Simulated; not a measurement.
# NiSi2/Si/NiSi2: the effect of an inserted layer, part 3 of 7

The clean NiSi2/Si/NiSi2 junction against two with a changed interface. Both electrodes are NiSi2 fluorite(111); the barrier is Si diamond(111) (whole bilayers). In the first transport cell, after relaxation, the nearest pair of electrode and barrier is Si–Si at 2.36 Å, along the normal, at the lower face and Si–Si at 2.36 Å, along the normal, at the upper one. Added layers are forced onto the same net, whatever their own spacing. All share a net of side 3.854 Å, which strains the lower electrode by +0.4 % and the barrier by -0.4 %, against typed lattice constants near PBE's. The first steps treat the bulk electrodes alone.

PBE DFT, plane waves, PAW files (the session's first sound run).

So far. Step 3 (Relaxation, 14 atoms): The largest force component on a free atom ends at 0.029 eV/Å. The work functions of the outer faces are 5.34 and 5.34 eV.

### 4. Transmission over a wide range of energy, inserted clean, atomic planes in the barrier 6

This step: PBE DFT, plane waves, PAW files; ballistic transmission by layer matching between semi-infinite leads.

System of this step: NiSi2/Si/NiSi2. The cell holds 56 atoms: 40 Si and 16 Ni. Cell: a = 3.854 Å, b = 3.854 Å, c = 76.430 Å, α = 90.0°, β = 90.0°, γ = 120.0°. Regions: left electrode, 25 atoms (17 Si and 8 Ni); barrier, 6 atoms (6 Si); right electrode, 25 atoms (17 Si and 8 Ni). Vacuum lies along c.

The relaxed core is set between ideal electrode layers (this cell holds 6 atomic planes between the electrodes; where that differs from the relaxed slab, whole periods were copied in or cut out without a new relaxation), which the solver continues as semi-infinite leads. A wide energy window on a coarse mesh (12×12) shows where the Fermi level lies against the barrier's bands; the projected density of states shows how far the metals' states reach in.

input.yaml

```yaml
crystal:
  lattice:
    - [3.854, 0.0, 0.0]
    - [-1.927, 3.3376619062, 0.0]
    - [0.0, 0.0, 76.4298975148]
  atoms:
    - { symbol: Si, position: [0.0, 0.0, 0.0915871959] }
    - { symbol: Si, position: [0.66666667, 0.33333333, 0.1120754891] }
    - { symbol: Ni, position: [0.0, 0.0, 0.1224683395] }
    - { symbol: Si, position: [0.33333333, 0.66666667, 0.1328611898] }
    - { symbol: Si, position: [0.0, 0.0, 0.153349483] }
    - { symbol: Ni, position: [0.33333333, 0.66666667, 0.1637423333] }
    - { symbol: Si, position: [0.66666667, 0.33333333, 0.1741351837] }
    - { symbol: Si, position: [0.33333333, 0.66666667, 0.1946234769] }
    - { symbol: Ni, position: [0.66666667, 0.33333333, 0.2050163272] }
    - { symbol: Si, position: [0.0, 0.0, 0.2154091775] }
    - { symbol: Si, position: [0.66666667, 0.33333333, 0.2358974707] }
    - { symbol: Ni, position: [0.0, 0.0, 0.246290321] }
    - { symbol: Si, position: [0.33333333, 0.66666667, 0.2566831714] }
    - { symbol: Si, position: [0.0, 0.0, 0.2771714646] }
    - { symbol: Ni, position: [0.33333333, 0.66666667, 0.2875643149] }
    - { symbol: Si, position: [0.66666667, 0.33333333, 0.2979571652] }
    - { symbol: Si, position: [0.33333333, 0.66666667, 0.3184454584] }
    - { symbol: Ni, position: [0.66666667, 0.33333333, 0.3288383087] }
    - { symbol: Si, position: [0.0, 0.0, 0.3392311591] }
    - { symbol: Si, position: [0.66666667, 0.33333333, 0.3597194523] }
    - { symbol: Ni, position: [0.0, 0.0, 0.3701123026] }
    - { symbol: Si, position: [0.33333333, 0.66666667, 0.3805051529] }
    - { symbol: Si, position: [0.0, 0.0, 0.4009934461] }
    - { symbol: Ni, position: [0.33333333, 0.66666667, 0.4113862964] }
    - { symbol: Si, position: [0.66666667, 0.33333333, 0.4225668919] }
    - { symbol: Si, position: [0.66666667, 0.33333333, 0.4534371725] }
    - { symbol: Si, position: [0.0, 0.0, 0.4637263611] }
    - { symbol: Si, position: [0.0, 0.0, 0.4947989345] }
    - { symbol: Si, position: [0.33333333, 0.66666667, 0.5052009987] }
    - { symbol: Si, position: [0.33333333, 0.66666667, 0.5362735425] }
    - { symbol: Si, position: [0.66666667, 0.33333333, 0.5465627425] }
    - { symbol: Si, position: [0.66666667, 0.33333333, 0.5774330451] }
    - { symbol: Ni, position: [0.0, 0.0, 0.5886137036] }
    - { symbol: Si, position: [0.33333333, 0.66666667, 0.5990065539] }
    - { symbol: Si, position: [0.0, 0.0, 0.6194948471] }
    - { symbol: Ni, position: [0.33333333, 0.66666667, 0.6298876974] }
    - { symbol: Si, position: [0.66666667, 0.33333333, 0.6402805477] }
    - { symbol: Si, position: [0.33333333, 0.66666667, 0.6607688409] }
    - { symbol: Ni, position: [0.66666667, 0.33333333, 0.6711616913] }
    - { symbol: Si, position: [0.0, 0.0, 0.6815545416] }
    - { symbol: Si, position: [0.66666667, 0.33333333, 0.7020428348] }
    - { symbol: Ni, position: [0.0, 0.0, 0.7124356851] }
    - { symbol: Si, position: [0.33333333, 0.66666667, 0.7228285354] }
    - { symbol: Si, position: [0.0, 0.0, 0.7433168286] }
    - { symbol: Ni, position: [0.33333333, 0.66666667, 0.753709679] }
    - { symbol: Si, position: [0.66666667, 0.33333333, 0.7641025293] }
    - { symbol: Si, position: [0.33333333, 0.66666667, 0.7845908225] }
    - { symbol: Ni, position: [0.66666667, 0.33333333, 0.7949836728] }
    - { symbol: Si, position: [0.0, 0.0, 0.8053765231] }
    - { symbol: Si, position: [0.66666667, 0.33333333, 0.8258648163] }
    - { symbol: Ni, position: [0.0, 0.0, 0.8362576667] }
    - { symbol: Si, position: [0.33333333, 0.66666667, 0.846650517] }
    - { symbol: Si, position: [0.0, 0.0, 0.8671388102] }
    - { symbol: Ni, position: [0.33333333, 0.66666667, 0.8775316605] }
    - { symbol: Si, position: [0.66666667, 0.33333333, 0.8879245109] }
    - { symbol: Si, position: [0.33333333, 0.66666667, 0.9084128041] }
kpoints:
  mp_grid: { grid: [8, 8, 1] }
scf:
  occupations: { method: fermi_dirac, width: 0.1 }
  max_iter: 150
hamiltonian:
  xc: pbe
output:
  transmission:
    kmesh: [12, 12]
    e_range: [-3, 3]
    de: 0.1
    leads: [[10, 13], [42, 45]]
  dos: { projected: true, e_range: [-6, 5], de: 0.05 }
  write_potential: true
  write_density: true
  volumetric_format: npy
```

The run is started by

```console
dft run input.yaml --threads 8 --pin off --max-ram 24576MiB --backend cpu --events-out ev --progress --plain --runs-dir out
```

Numbers of over 12 decimals in the logs are rounded to 6 here.

The log of the run:

```text
Warning: the atoms were moved onto the symmetric positions of the space group found under crystal.symmetry.tolerance 1.0e-5 (fractional; no operation is sought that the atoms, as they stand in a round, miss by more than twice it, and no atom is moved by as much as it), and the run uses the moved positions. Before a round's move an operation carried an atom to 6.52e-6 Å from where it should land, the largest such dist [...]
[...]
Crystal: 56 atoms, lattice volume = 983.144 Å³
Basis set: ecut = 420 eV, 19299 PW (Γ)
Bands: 280, of which v1, the nominal top of the filled ones, is band 224 counted from 1 (223 counted from 0)
Symmetry: 12 space group operations
[...]
k-points: 10 of 64
[...]
SCF iter   1: F=—  HF=-118882.022590 eV  |F-HF|=—  |Δ(HF+E_count)|=         —  Δρ=1.20e-2  dr2=1.53e1  ethr=1.77e-3  ⟨swp⟩=8.6  Hψ=14037  notcnv=0  defer=98
[...]
SCF iter  11: F=-118881.790100 eV  HF=-118881.790100 eV  |F-HF|=5.97e-8  |Δ(HF+E_count)|=   3.19e-9  Δρ=1.66e-6  dr2=6.52e-8  ethr=2.23e-11  ⟨swp⟩=18.0  Hψ=11889  notcnv=0
SCF 1 converged in 11 iterations: F = -118881.790100 eV  dr2 = 6.52e-8
[...]
transmission: 160 of 1596 steps passed
transmission: 320 of 1596 steps passed
[...]
transmission: 1596 of 1596 steps passed
WARN: The output density's exchange-correlation potential varies sharply where the density is thin. Do not read a vacuum level from v_tot or v_xc, or from such a field of the output density. On a cell that repeats whose density bears no net charge and no dipole along the vacuum's axis use v_es (v_loc + v_h of the components); under efield.dipole_correction with no amplitude use v_es + v_field, which holds any externa [...]
SCF converged after 11 iterations
Free energy (F): -118881.790100 eV
[...]
Internal energy: -118881.278342 eV  (E = F + TS)
E sigma→0 (E₀):  -118881.534221 eV
Entropy (-TS):   -0.511758 eV (-9.139 meV/atom)
Fermi energy:    8.550517 eV
[...]
--- Band table (eV; the first three rows and the last of 10) ---
  k-point 0: bands = [... 220 lower, 9.5768, 9.7589, 9.7653, 9.7653, 9.7695, 9.7695, 9.8108, 9.9312, ... 52 higher]
  k-point 1: bands = [... 220 lower, 9.1653, 9.2636, 9.2872, 9.3602, 9.3659, 9.4004, 9.4151, 9.5314, ... 52 higher]
  k-point 2: bands = [... 220 lower, 8.3499, 8.4531, 8.4755, 8.5445, 8.5990, 8.6644, 8.6739, 8.7732, ... 52 higher]
  k-point 9: bands = [... 220 lower, 6.9105, 7.2560, 7.2560, 7.5196, 7.6294, 7.9877, 7.9877, 8.9511, ... 52 higher]
--- Transmission ---
  basis      : 121 plane waves across, 84 finite elements along
  points     : 19, standing for a mesh of 12 x 12
  energies   : 61 from -3.000000 to 3.000000 eV about the Fermi level, 0.100000 eV apart; the leads are filled to 0.000000 eV, and channels, transmission and decay are at 0.000000 eV
  crystal 0  : Si2Ni1, at the sites [10, 13], period 3.1546 Å, over 25.24 Å; its Hamiltonian steps by up to 11.2 meV
    offset         : up to 0.0000 Å between an atom of the period and one for which it stands
    channels       : 1.076389e0 a spin
    conductance    : none, the energies end too early or step too widely for 300 K: set another output.transmission.e_range or a lower de, or, where they end at an eighth of basis.ecutwfc, a higher one
    slowest decay  : 0.0249 /Å at (0.3333, 0.1667)
[...]
channels       : 1.076389e0 a spin
[...]
slowest decay  : 0.0249 /Å at (0.3333, 0.1667)
  junction   : crystal 0 to crystal 1, 20.40 to 56.03 Å
    transmission   : 9.416141e-2 a spin
[...]
```

The job ended after 2.4 min (8 threads of Arm Neoverse V2, shared host; peak memory 12 GiB; 17 min of CPU time).

This step gave:

- free energy: -118881.7901 eV
- Fermi energy: 8.551 eV
- level to which the leads are filled: 0 eV from the Fermi level
- transmission at the Fermi level (a spin, zone mean): 0.09416
- channels of the lower lead: 1.076
- channels of the upper lead: 1.076
- potential step in the lower lead: 11.2 meV
- potential step in the upper lead: 11.2 meV

One spin. Transmission, zone mean against energy, zero at the Fermi level:

```
energy (eV)  transmission, zone mean
      -3.00                    0.474
      -2.80                    0.424
      -2.60                    0.499
      -2.40                    0.356
      -2.20                    0.592
      -2.00                    0.801
      -1.80                    0.554
      -1.60                    0.371
      -1.30                    0.179
      -1.10                    0.145
      -0.90                    0.109
      -0.70                    0.106
      -0.50                   0.0820
      -0.30                   0.0742
      -0.10                    0.122
       0.00                   0.0942
       0.10                   0.0735
       0.30                    0.105
       0.50                   0.0793
       0.70                    0.112
       0.90                    0.218
       1.10                    0.294
       1.30                    0.482
       1.40                    0.507
       1.60                    0.359
       1.80                    0.335
       2.00                    0.431
       2.20                     1.03
       2.40                     1.30
       2.60                     1.43
       2.80                     1.32
       3.00                     1.29
```

One spin. Open channels, zone mean, lower lead = upper lead against energy, zero at the Fermi level:

energy (eV), open channels, zone mean, lower lead = upper lead and a bar from the least value:
```
    -3.00       1.11 #####
    -2.80       1.42 #########
    -2.70       1.51 ##########
    -2.50       1.59 ###########
    -2.40       1.76 #############
    -2.20       1.76 #############
    -2.00       1.80 #############
    -1.90       1.84 ##############
    -1.70       1.92 ###############
    -1.50       1.59 ###########
    -1.40       1.51 ##########
    -1.20       1.40 #########
    -1.10       1.15 ######
    -0.90       1.02 ####
    -0.70       0.98 ####
    -0.60       0.85 ##
    -0.40       0.68 
    -0.20       0.99 ####
    -0.10       1.12 #####
     0.00       1.08 #####
     0.10       1.20 ######
     0.20       1.16 ######
     0.40       1.37 ########
     0.60       1.59 ###########
     0.70       1.67 ############
     0.90       1.84 ##############
     1.10       2.05 ################
     1.20       1.92 ###############
     1.40       1.55 ##########
     1.50       1.47 #########
     1.70       0.65 
     1.90       0.70 #
     2.00       1.24 #######
     2.20       2.74 ########################
     2.40       2.93 ##########################
     2.50       2.83 #########################
     2.70       3.12 #############################
     2.80       3.25 ##############################
     3.00       2.71 ########################
```

Transmission over k1 and k2. At 0.0000 eV from the Fermi level; zeros and values more than six decades under the largest are shown at that floor.

log10 of the mean of each cell; the least values stand at a floor. Values, 12 rows by 12 columns:
```
-2.4 -2.1 -2.0 -6.0 -6.0 -2.0 -2.1 -2.4 -3.6 -6.0 -6.0 -3.6
-6.0 -2.0 -0.9 -0.9 -1.4 -0.9 -0.9 -2.0 -6.0 -6.0 -6.0 -6.0
-6.0 -6.0 -0.9 -0.6 -0.8 -0.8 -0.6 -0.9 -6.0 -6.0 -6.0 -6.0
-6.0 -6.0 -1.4 -0.8 -0.5 -3.3 -0.5 -0.8 -1.4 -6.0 -6.0 -3.6
-2.4 -2.0 -0.9 -0.8 -3.3  0.0  0.0 -3.3 -0.8 -0.9 -2.0 -2.4
-2.4 -2.1 -0.9 -0.6 -0.5  0.0 -3.0  0.0 -0.5 -0.6 -0.9 -2.1
-2.4 -2.4 -2.0 -0.9 -0.8 -3.3  0.0  0.0 -3.3 -0.8 -0.9 -2.0
-6.0 -3.6 -6.0 -6.0 -1.4 -0.8 -0.5 -3.3 -0.5 -0.8 -1.4 -6.0
-6.0 -6.0 -6.0 -6.0 -6.0 -0.9 -0.6 -0.8 -0.8 -0.6 -0.9 -6.0
-6.0 -6.0 -6.0 -6.0 -6.0 -2.0 -0.9 -0.9 -1.4 -0.9 -0.9 -2.0
-2.4 -3.6 -6.0 -6.0 -3.6 -2.4 -2.1 -2.0 -6.0 -6.0 -2.0 -2.1
-2.4 -2.4 -6.0 -6.0 -6.0 -2.4 -2.4 -2.4 -6.0 -6.0 -6.0 -2.4
```
Columns: k1 (b1) from -0.5 to 0.417; rows upwards: k2 (b2) from -0.5 to 0.417.

Open channels of the lower lead over k1 and k2. At 0.0000 eV from the Fermi level.

Ten even steps from '_' (0.00) to '@' (3.00):
```
------____--------____--
__----**--**----________
____**@@****@@**________
____--**@@--@@**--____--
----****--****--****----
------@@@@******@@@@----
------****--****--****--
__--____--**@@--@@**--__
__________**@@****@@**__
__________----**--**----
----____--------____----
----______------______--
```
Columns: k1 (b1) from -0.5 to 0.417; rows upwards: k2 (b2) from -0.5 to 0.417.

Projected DOS an atom over height of the atomic layer and energy from the Fermi level. Layers: Si Si Ni Si Si Ni Si Si Ni Si Si Ni Si Si Ni Si Si Ni Si Si Ni Si Si Ni Si Si Si Si Si Si Si Si Ni Si Si Ni Si Si Ni Si Si Ni Si Si Ni Si Si Ni Si Si Ni Si Si Ni Si Si; projections on atoms miss part of the total, and the computed bands can run out at the top of the range; a column is the mean of 4 neighbouring layers, the last of those left over.

Ten even steps from '0' (0.06 states/eV) to '9' (2.92 states/eV), each cell a mean:
```
00000000000000
00000000000000
11000011000011
11011111111011
11111111111111
11111111111111
10000011000001
11011000011011
01111000011110
10000000000001
00000000000000
00000100100000
11000111100011
21111211211112
21211422411212
32422711722423
45955611655954
22322311322322
22322311322322
23433200233432
11111100111111
00010000001000
```
Columns: height of the atomic layer (Å) from 8.77 to 67.7 (not evenly spaced); rows upwards: energy from the Fermi level (eV) from -6 to 5.

At the Fermi level the transmission is 0.094, as a zone mean for one spin on this coarse mesh. At the Fermi level the layers of this cell's barrier hold from 0.057 to 0.12 states an eV and atom: none is empty there, through tails of the electrodes' states or through bands of its own. In the worse lead the potential repeats within 11 meV, which the program lets pass.

(Part 3 of 7 ends here.)

[Logs are printed without paths, hosts, clocks, repeated set-up lines and the standing remarks that a program may print on its own settings, such as how far it seeks lower states.]

[Hosts, paths, dates, database ids (printed as entryN), source tags and the programs' standing remarks are cut or masked in the printed files.]
